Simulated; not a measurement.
# I(V) of Ir(100) / 4.5 Å / 2 layers Rh(100) / 4.5 Å / Ir(100)

Aim: the current through Ir(100) / 4.5 Å / 2 layers Rh(100) / 4.5 Å / Ir(100) against voltage, with the density solved under bias.

Calculated with an electronic-structure code; plane-wave DFT, PBE, PAW files; density and current solved under bias between two reservoirs (Landauer), atoms on ideal sites; PAW set soft_1.

**1. The starting structure**

The cell holds 28 atoms: 26 Ir and 2 Rh. Cell: a = 2.715 Å, b = 2.715 Å, c = 70.939 Å, α = 90.0°, β = 90.0°, γ = 90.0°. It derives from Ir and Rh. Regions: left lead, 13 atoms (13 Ir); right lead, 13 atoms (13 Ir); film, 2 atoms (2 Rh). Vacuum lies along c.

**2. With a voltage probe of 50 meV**

The density is solved on a 7×7 mesh with one point along the slab's normal, since vacuum closes the cell; the transmission takes a finer 14×14 mesh, because tunnelling weighs small parts of the zone. The current is taken at 300 K, and the energy step of 0.036 eV resolves that Fermi function; the density is filled with the wider smearing of 0.1 eV, which the coarser mesh needs. The outer part of each lead acts as a reservoir. The middle film gets a voltage probe: a level width of 0.05 eV and a Fermi level of its own, at which no net current enters it.

Contents of input.yaml:

```yaml
crystal:
  lattice:
    - [2.7148657757, 0.0, 0.0]
    - [0.0, 2.7148657757, 0.0]
    - [0.0, 0.0, 70.9385631807]
  atoms:
    - { symbol: Ir, position: [0.0, 0.0, 0.0986769352] }
    - { symbol: Ir, position: [0.5, 0.5, 0.1257383798] }
    - { symbol: Ir, position: [0.0, 0.0, 0.1527998244] }
    - { symbol: Ir, position: [0.5, 0.5, 0.1798612691] }
    - { symbol: Ir, position: [0.0, 0.0, 0.2069227137] }
    - { symbol: Ir, position: [0.5, 0.5, 0.2339841583] }
    - { symbol: Ir, position: [0.0, 0.0, 0.261045603] }
    - { symbol: Ir, position: [0.5, 0.5, 0.2881070476] }
    - { symbol: Ir, position: [0.0, 0.0, 0.3151684922] }
    - { symbol: Ir, position: [0.5, 0.5, 0.3422299369] }
    - { symbol: Ir, position: [0.0, 0.0, 0.3692913815] }
    - { symbol: Ir, position: [0.5, 0.5, 0.3963528262] }
    - { symbol: Ir, position: [0.0, 0.0, 0.4234142708] }
    - { symbol: Rh, position: [0.5, 0.5, 0.4868494434] }
    - { symbol: Rh, position: [0.0, 0.0, 0.5131505566] }
    - { symbol: Ir, position: [0.0, 0.0, 0.5765857292] }
    - { symbol: Ir, position: [0.5, 0.5, 0.6036471738] }
    - { symbol: Ir, position: [0.0, 0.0, 0.6307086185] }
    - { symbol: Ir, position: [0.5, 0.5, 0.6577700631] }
    - { symbol: Ir, position: [0.0, 0.0, 0.6848315078] }
    - { symbol: Ir, position: [0.5, 0.5, 0.7118929524] }
    - { symbol: Ir, position: [0.0, 0.0, 0.738954397] }
    - { symbol: Ir, position: [0.5, 0.5, 0.7660158417] }
    - { symbol: Ir, position: [0.0, 0.0, 0.7930772863] }
    - { symbol: Ir, position: [0.5, 0.5, 0.8201387309] }
    - { symbol: Ir, position: [0.0, 0.0, 0.8472001756] }
    - { symbol: Ir, position: [0.5, 0.5, 0.8742616202] }
    - { symbol: Ir, position: [0.0, 0.0, 0.9013230648] }
kpoints:
  mp_grid: { grid: [7, 7, 1] }
hamiltonian:
  xc: pbe
  pseudopotentials: { kind: paw, paw: { folder: soft_1 } }
scf:
  occupations: { method: fermi_dirac, width: 0.1 }
  max_iter: 80
output:
  current_voltage:
    leads: [[5, 7], [20, 22]]
    bias: [0.5]
    kmesh: [14, 14]
    de: 0.036
    electrode_ends: [12, 15]
    voltage_probe: { sites: [13, 14], broadening: 0.05 }
  write_potential: true
  write_density: true
  volumetric_format: npy
```

Launch:

```
> dft run input.yaml --threads 4 --pin off --max-ram 15360MiB --backend cpu --events-out ev --progress --plain --runs-dir out
```

Numbers of over 12 decimals in the logs are rounded to 6 here.

The log of the run:

```text
Engine: dft, aarch64-unknown-linux-gnu
Pseudopotentials: kind: paw
Pseudopotential: Ir, paw, valence charge 17, recommended cutoff 420 eV (normal), soft_1/Ir.paw
Pseudopotential: Rh, paw, valence charge 17, recommended cutoff 420 eV (normal), soft_1/Rh.paw
Functional definition: PBE
  parameter kappa = 0.804
  parameter beta = 0.066725
  exchange = pbe_x(kappa = kappa, mu = beta*pi^2/3)
  correlation = pbe_c(beta = beta)
Crystal: 28 atoms, lattice volume = 522.852 Å³
Basis set: ecut = 420 eV, 10393 PW (Γ)
Bands: 286, of which v1, the nominal top of the filled ones, is band 238 counted from 1 (237 counted from 0)
Symmetry: 8 space group operations
Space group: P4mm (ITA 99), of the structure as read, at distance tolerance 8.1e-5 Å
k-points: 10 of 49
Non-local potential: Ir, projectors of the file, l = 0: 3, l = 1: 2, l = 2: 2, l = 3: 1
Non-local potential: Rh, projectors of the file, l = 0: 3, l = 1: 2, l = 2: 2, l = 3: 1
PAW form: soft (Blöchl's): semilocal exchange-correlation on the pseudo side does not see the compensation charge
PAW one-centre angular grid: Ir, 590 points (default); XC on 64 Gauss nodes
PAW one-centre angular grid: Rh, 590 points (default); XC on 64 Gauss nodes
Initial wavefunctions: pseudopotential atomic-orbital guess
Functional: x = pbe(κ = 0.804, μ = 0.219515), c = pbe(β = 0.066725)
SCF iter   1: F=—  HF=-323161.496446 eV  |F-HF|=—  |Δ(HF+E_count)|=         —  Δρ=6.83e-2  dr2=6.04e2  ethr=3.10e-3  ⟨swp⟩=7.0  Hψ=10992  notcnv=0  defer=51
preconditioner: auto → LDOS  [metal: Δε(μ)=0.004 eV  Ē_g=6.660 eV  σ=0.100 eV  W_gap=0.01  n_scr=184 (ndim 8)  ℏωp=25.8 eV  f_vac=0.198  D(μ)=26.29/eV (n_scr^D=240)  β→1.0]
SCF iter   2: F=—  HF=-323160.890686 eV  |F-HF|=—  |Δ(HF+E_count)|=   6.06e-1  Δρ=4.90e-2  dr2=9.27e1  ethr=3.10e-3  ⟨swp⟩=3.0  Hψ=6865  notcnv=0  defer=108
SCF iter   3: F=—  HF=-323157.234239 eV  |F-HF|=—  |Δ(HF+E_count)|=    3.66e0  Δρ=7.13e-3  dr2=6.44e0  ethr=3.10e-3  ⟨swp⟩=3.0  Hψ=6746  notcnv=0  defer=106
SCF iter   4: F=—  HF=-323157.106991 eV  |F-HF|=—  |Δ(HF+E_count)|=   1.27e-1  Δρ=2.77e-3  dr2=1.37e-1  ethr=1.35e-3  ⟨swp⟩=2.0  Hψ=3941  notcnv=0  defer=106
SCF iter   5: F=—  HF=-323157.095296 eV  |F-HF|=—  |Δ(HF+E_count)|=   1.17e-2  Δρ=9.34e-4  dr2=8.40e-2  ethr=2.88e-5  ⟨swp⟩=3.0  Hψ=5484  notcnv=0  defer=105
SCF iter   6: F=—  HF=-323157.094265 eV  |F-HF|=—  |Δ(HF+E_count)|=   1.03e-3  Δρ=3.18e-4  dr2=1.42e-2  ethr=1.77e-5  ⟨swp⟩=2.0  Hψ=3495  notcnv=0  defer=105
SCF iter   7: F=—  HF=-323157.094363 eV  |F-HF|=—  |Δ(HF+E_count)|=   9.77e-5  Δρ=1.23e-4  dr2=1.68e-3  ethr=2.99e-6  ⟨swp⟩=1.5  Hψ=2980  notcnv=0  defer=105
SCF iter   8: F=—  HF=-323157.094442 eV  |F-HF|=—  |Δ(HF+E_count)|=   7.91e-5  Δρ=4.68e-5  dr2=1.27e-5  ethr=3.52e-7  ⟨swp⟩=2.1  Hψ=3545  notcnv=0  defer=105
SCF iter   9: F=—  HF=-323157.095038 eV  |F-HF|=—  |Δ(HF+E_count)|=   5.96e-4  Δρ=1.67e-5  dr2=1.52e-5  ethr=2.66e-9  ⟨swp⟩=3.1  Hψ=6302  notcnv=0  defer=105
SCF iter  10: F=—  HF=-323157.095038 eV  |F-HF|=—  |Δ(HF+E_count)|=   1.63e-7  Δρ=6.77e-6  dr2=1.16e-6  ethr=2.66e-9  ⟨swp⟩=2.0  Hψ=3613  notcnv=0  defer=105
SCF iter  11: F=-323157.095038 eV  HF=-323157.095038 eV  |F-HF|=2.47e-8  |Δ(HF+E_count)|=   3.63e-8  Δρ=2.00e-6  dr2=3.82e-8  ethr=2.10e-11  ⟨swp⟩=10.7  Hψ=10982  notcnv=0
SCF 1 converged in 11 iterations: F = -323157.095038 eV  dr2 = 3.82e-8
  greatest PAW one-centre occupation: 1.000 electrons in one spin orbital (limit 2), on the Ir atom at site 11 (counted from 0), in its partial waves of l = 0
bias +0 V, iteration  1: dr2 6.90e-2 eV, mean Fermi level 17.9474 eV
bias +0 V, iteration  2: dr2 4.52e-3 eV, mean Fermi level 17.9512 eV
bias +0 V, iteration  3: dr2 4.13e-4 eV, mean Fermi level 17.9496 eV
bias +0 V, iteration  4: dr2 3.79e-5 eV, mean Fermi level 17.9500 eV
bias +0 V, iteration  5: dr2 7.31e-6 eV, mean Fermi level 17.9503 eV
bias +0 V, iteration  6: dr2 2.21e-7 eV, mean Fermi level 17.9503 eV
bias +0 V, iteration  7: dr2 3.41e-8 eV, mean Fermi level 17.9503 eV
transmission: 191 of 1908 steps passed
transmission: 385 of 1908 steps passed
[...]
transmission: 1908 of 1908 steps passed
bias +0.5 V, iteration  1: dr2 7.76e2 eV, mean Fermi level 17.9564 eV
bias +0.5 V, iteration  2: dr2 9.44e1 eV, mean Fermi level 17.9604 eV
bias +0.5 V, iteration  3: dr2 1.54e0 eV, mean Fermi level 17.9544 eV
bias +0.5 V, iteration  4: dr2 4.52e-2 eV, mean Fermi level 17.9550 eV
bias +0.5 V, iteration  5: dr2 2.07e-3 eV, mean Fermi level 17.9549 eV
bias +0.5 V, iteration  6: dr2 4.44e-4 eV, mean Fermi level 17.9550 eV
bias +0.5 V, iteration  7: dr2 9.81e-5 eV, mean Fermi level 17.9550 eV
bias +0.5 V, iteration  8: dr2 7.52e-6 eV, mean Fermi level 17.9550 eV
bias +0.5 V, iteration  9: dr2 1.04e-6 eV, mean Fermi level 17.9550 eV
bias +0.5 V, iteration 10: dr2 1.96e-7 eV, mean Fermi level 17.9550 eV
bias +0.5 V, iteration 11: dr2 1.21e-8 eV, mean Fermi level 17.9550 eV
transmission: 191 of 1908 steps passed
transmission: 385 of 1908 steps passed
[...]
transmission: 1908 of 1908 steps passed
bias +0.5 V, iteration  1: dr2 2.18e0 eV, mean Fermi level 17.9623 eV
bias +0.5 V, iteration  2: dr2 9.66e-2 eV, mean Fermi level 17.9601 eV
bias +0.5 V, iteration  3: dr2 2.60e-3 eV, mean Fermi level 17.9592 eV
bias +0.5 V, iteration  4: dr2 1.73e-4 eV, mean Fermi level 17.9591 eV
bias +0.5 V, iteration  5: dr2 3.06e-5 eV, mean Fermi level 17.9591 eV
bias +0.5 V, iteration  6: dr2 2.90e-6 eV, mean Fermi level 17.9591 eV
bias +0.5 V, iteration  7: dr2 8.74e-7 eV, mean Fermi level 17.9591 eV
bias +0.5 V, iteration  8: dr2 1.28e-8 eV, mean Fermi level 17.9591 eV
transmission: 191 of 1908 steps passed
transmission: 385 of 1908 steps passed
[...]
transmission: 1908 of 1908 steps passed
bias +0.5 V, iteration  1: dr2 3.75e-1 eV, mean Fermi level 17.9560 eV
bias +0.5 V, iteration  2: dr2 9.24e-3 eV, mean Fermi level 17.9571 eV
bias +0.5 V, iteration  3: dr2 2.07e-4 eV, mean Fermi level 17.9574 eV
bias +0.5 V, iteration  4: dr2 3.91e-5 eV, mean Fermi level 17.9574 eV
bias +0.5 V, iteration  5: dr2 8.56e-6 eV, mean Fermi level 17.9573 eV
bias +0.5 V, iteration  6: dr2 1.05e-6 eV, mean Fermi level 17.9573 eV
bias +0.5 V, iteration  7: dr2 9.13e-8 eV, mean Fermi level 17.9573 eV
transmission: 191 of 1908 steps passed
transmission: 385 of 1908 steps passed
[...]
transmission: 1908 of 1908 steps passed
WARN: The output density's exchange-correlation potential varies sharply where the density is thin. Do not read a vacuum level from v_tot or v_xc, or from such a field of the output density. On a cell that repeats whose density bears no net charge and no dipole along the vacuum's axis use v_es (v_loc + v_h of the components); under efield.dipole_correction with no amplitude use v_es + v_field, which holds any externa [...]
SCF converged after 11 iterations
Free energy (F): -323157.095038 eV
Harris-Foulkes:  -323157.095038 eV  (|F-HF|=2.47e-8)
Internal energy: -323156.212195 eV  (E = F + TS)
E sigma→0 (E₀):  -323156.653617 eV
Entropy (-TS):   -0.882843 eV (-31.530 meV/atom)
Fermi energy:    17.948397 eV
--- Per-component energies (eV) ---
  E_band       = -5850.313664
  E_kinetic    = 15105.335985
  E_local      = -729351.780855  (includes V_loc(G=0)·N_el)
  E_nonlocal   = 5539.013609
  E_hartree    = 358949.983657
  E_xc         = -6382.721282
  E_vxc        = -7170.458114  (∫ρ·V_xc dr)
  E_paw        = -248101.892416  (= ΣΔE_a)
  E_vpaw       = -7872.346573  (= ΣTr[D̂ρ^β])
  E_aug_tail   = 0.009092  (compensation charges beyond the density's cutoff)
  E_ewald      = 281085.840015
  E_smearing   = -0.882843  (= −TS)
  E_closure    = -0.000000  (closes the sum)
  Σ components = -323157.095038   (vs F -323157.095038, Δ=0.00e0)
--- Band table (eV; the first three rows and the last of 10) ---
  k-point 0: bands = [... 234 lower, 17.5710, 17.5940, 17.5940, 17.5941, 17.5941, 17.6396, 17.6397, 17.7515, ... 44 higher]
  k-point 1: bands = [... 234 lower, 17.1057, 17.1058, 17.1151, 17.1896, 17.1896, 17.3175, 17.4882, 17.5215, ... 44 higher]
  k-point 2: bands = [... 234 lower, 17.3615, 17.3728, 17.4236, 17.4516, 17.4773, 17.4773, 17.5224, 17.5262, ... 44 higher]
  k-point 9: bands = [... 234 lower, 18.9469, 18.9548, 18.9549, 18.9625, 18.9627, 18.9790, 18.9790, 19.0118, ... 44 higher]
--- Current–voltage curve ---
  leads      : [5, 7] from 7.00 to 30.04 and [20, 22] from 40.90 to 63.94 Å, reservoirs outside 21.66 and 49.28
  electrodes : end at 30.04 and 40.90 Å
  density    : 317 bands, filled at a thermal energy of 1.000e-1 eV; current at 300 K
  bias (V)   current (A)   every other point   every other energy   edges, levels   drop (V)   electrons moved   misfit (meV)   iterations
        +0      0.0000e0            0.0000e0             0.0000e0        0.0000e0     +0.000            0.00e0           27.4   7
      +0.5     4.9700e-6           3.9519e-6            4.9637e-6       4.6780e-9     +0.472           5.20e-3           26.3   26
  At 0 V the conductance is 1.2932e-5 S, 1.7546e14 S/m².
```

Wall time 18 min (4 threads of Arm Neoverse V1, shared host); peak memory 3.9 GiB.

Reading the cycles: dr2 is the Hartree energy of the density residual (eV), the measure of convergence; HF is the Harris–Foulkes estimate of the energy, which meets the free energy F at convergence.

This step gave:

```
free energy                               : -323157.0950 eV
energy at zero smearing                   : -323156.6536 eV
Fermi energy                              : 17.95 eV
conductance at 0 V                        : 1.75e14 S/m²
conductance at 0 V per cell               : 0.1669 G₀
current at 0.5 V                          : 4.97e-6 A
voltage drop at 0.5 V                     : 0.4719 V
cell area                                 : 7.370 Å²
I/V at the lowest positive bias, per cell : 0.1283 G₀
```

Cell area 7.370 Å². Table of current through one cell, I by bias:

| bias (V) | current through one cell, I (μA) |
| --- | --- |
| 0.000 | 0 |
| 0.500 | 4.97 |

Curves for up to five of the biases; the window between the two Fermi levels is ±V/2. The transmission per spin, zone mean by energy, zero at the mean Fermi level; read off at these points:

| energy (eV) | 0 V | 0.5 V |
| --- | --- | --- |
| -0.540 | - | 0.0538 |
| -0.504 | - | 0.0621 |
| -0.432 | - | 0.0872 |
| -0.396 | - | 0.0881 |
| -0.324 | - | 0.0932 |
| -0.288 | 0.0953 | 0.0921 |
| -0.252 | 0.110 | 0.0851 |
| -0.216 | 0.0992 | 0.0957 |
| -0.180 | 0.103 | 0.0920 |
| -0.144 | 0.116 | 0.0819 |
| -0.072 | 0.0978 | 0.0765 |
| -0.036 | 0.0963 | 0.0721 |
| 0.000 | 0.0980 | 0.0635 |
| 0.036 | 0.0869 | 0.0555 |
| 0.072 | 0.0880 | 0.0597 |
| 0.144 | 0.0557 | 0.0394 |
| 0.180 | 0.0472 | 0.0348 |
| 0.216 | 0.0403 | 0.0318 |
| 0.288 | 0.0356 | 0.0414 |
| 0.324 | - | 0.0448 |
| 0.396 | - | 0.0479 |
| 0.432 | - | 0.0495 |
| 0.504 | - | 0.0637 |
| 0.540 | - | 0.0721 |

The open channels of the leads at 0 V, zone mean by energy, zero at the Fermi level:

| energy (eV) | channels left | channels right |
| --- | --- | --- |
| -0.288 | 1.94 | 1.94 |
| -0.252 | 2.02 | 2.02 |
| -0.216 | 2.02 | 2.02 |
| -0.180 | 2.02 | 2.02 |
| -0.144 | 2.04 | 2.04 |
| -0.108 | 1.96 | 1.96 |
| -0.072 | 2.04 | 2.04 |
| -0.036 | 2 | 2 |
| 0.000 | 1.86 | 1.86 |
| 0.036 | 1.90 | 1.90 |
| 0.072 | 1.90 | 1.90 |
| 0.108 | 1.88 | 1.88 |
| 0.144 | 1.86 | 1.86 |
| 0.180 | 1.86 | 1.86 |
| 0.216 | 1.94 | 1.94 |
| 0.252 | 1.94 | 1.94 |
| 0.288 | 1.98 | 1.98 |

Table of Hartree potential energy less that at 0 V, planar mean, 0.5 V by z:

z (Å), Hartree potential energy less that at 0 V, planar mean, 0.5 V (eV) and a bar from the least value:
```
        0      0.007 ###############
        2      0.100 #####################
        4      0.193 ##########################
        6      0.257 ##############################
        8      0.257 ##############################
       10      0.256 ##############################
       12      0.255 ##############################
       14      0.253 ##############################
       16      0.251 ##############################
       18      0.249 ##############################
       20      0.246 #############################
       22      0.245 #############################
       24      0.242 #############################
       26      0.232 #############################
       28      0.227 ############################
       30      0.229 ############################
       32      0.122 ######################
       34     -0.069 ##########
       36     -0.063 ###########
       38     -0.092 #########
       40     -0.218 ##
       42     -0.224 #
       44     -0.225 #
       46     -0.228 #
       48     -0.228 #
       50     -0.227 #
       52     -0.230 #
       54     -0.234 #
       56     -0.237 
       58     -0.240 
       60     -0.242 
       62     -0.243 
       64     -0.243 
       66     -0.219 #
       68     -0.131 #######
       70     -0.037 ############
```

The biased cycles converged, and the potential of a lead differs from one period to the next by at most 27 meV, within some hundredths of an eV as wanted.

By hand: at 0.5 V the transmission averages 0.0636 per spin between −V/2 and V/2, so I ≈ G0 T V = 7.748×10⁻⁵ S × 0.0636 × 0.5 V = 2.5e-6 A, against 5.0e-6 A from the program's sum. The listed transmission is the coherent part alone; the rest of the current passes by way of the voltage probe.

(Continued in part 2 of 2.)

[Logs are printed without paths, hosts, clocks, repeated set-up lines and the standing remarks that a program may print on its own settings, such as how far it seeks lower states.]

[Hosts, paths, dates, database ids (printed as entryN), source tags and the programs' standing remarks are cut or masked in the printed files.]
